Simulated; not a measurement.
# Calculated records

```
A hypothetical structure for Tl2FeO4
1.0
    -1.93645    1.93645    6.03754
     1.93645   -1.93645    6.03754
     1.93645    1.93645   -6.03754
Tl Fe O
2 1 4
Direct
  0.34546 0.34546 0.00000
  0.65454 0.65454 0.00000
  0.00000 0.00000 0.00000
  0.00000 0.50000 0.50000
  0.50000 0.00000 0.50000
  0.25000 0.75000 0.50000
  0.75000 0.25000 0.50000
# method: DFT, PBEsol, plane-wave PAW, files of the set soft_1, scalar-relativistic, ferromagnetic start, cell and ions relaxed at zero pressure; PAW set soft_1 (and 1 further level or step)
# program: unnamed code
# settings of one run: cutoff 420 eV, 9×9×9 k-mesh, Fermi-Dirac occupations, smearing width 0.05 eV, collinear spin, PAW set soft 1, starting moments 0 0 3 0 0 0 0 μB
# cost: 2 runs, 89 s in all on 4 threads of AMD EPYC 7B13 (Zen 3), shared host (the runs of this entry)
# notes: The run is spin-polarised, with a total moment of 3.55 μB a cell (absolute 3.61). Bands cross the Fermi level, so it is a metal or semimetal at this level. Spin-orbit coupling is left out, which can matter for elements this heavy.
# space group, relaxed: I4/mmm
# conventional cell: a = 3.873, b = 3.873, c = 12.075 Å; α = 90.0°, β = 90.0°, γ = 90.0°
# volume per atom: 12.94 Å³ (guess 13.11)
# total moment: 3.55 μB in the cell of 7 atoms
```

```
KSnRhS4: relaxing a made-up structure
1.0
     6.30919    0.00000    0.02785
     0.00000    3.71067    0.00000
    -2.05898    0.00000    7.48823
Sn Rh K S
1 1 1 4
Direct
  0.00871 0.00000 0.00586
  0.50811 0.50000 0.00196
  0.64574 0.50000 0.50897
  0.13439 0.50000 0.81893
  0.60031 0.00000 0.83663
  0.87632 0.50000 0.18885
  0.41761 0.00000 0.16929
# method: DFT, PBE, plane-wave PAW, files of the set soft_1, scalar-relativistic, no spin, cell and ions relaxed at zero pressure; PAW set soft_1 (and 1 further level or step)
# program: unnamed code
# settings of one run: cutoff 420 eV, 5×7×4 k-mesh, Fermi-Dirac occupations, smearing width 0.05 eV, PAW set soft 1
# cost: 2 runs, 61 s in all on 4 threads of AMD EPYC 7B13 (Zen 3), shared host (the runs of this entry)
# notes: The runs have no spin, and magnetism wasn’t tested.
# space group, relaxed: Pm
# conventional cell: a = 6.309, b = 3.711, c = 7.766 Å; α = 90.0°, β = 105.1°, γ = 90.0°
# volume per atom: 25.07 Å³ (guess 23.76)
```

[Logs are printed without paths, hosts, clocks, repeated set-up lines and the standing remarks that a program may print on its own settings, such as how far it seeks lower states.]

[Hosts, paths, dates, database ids (printed as entryN), source tags and the programs' standing remarks are cut or masked in the printed files.]
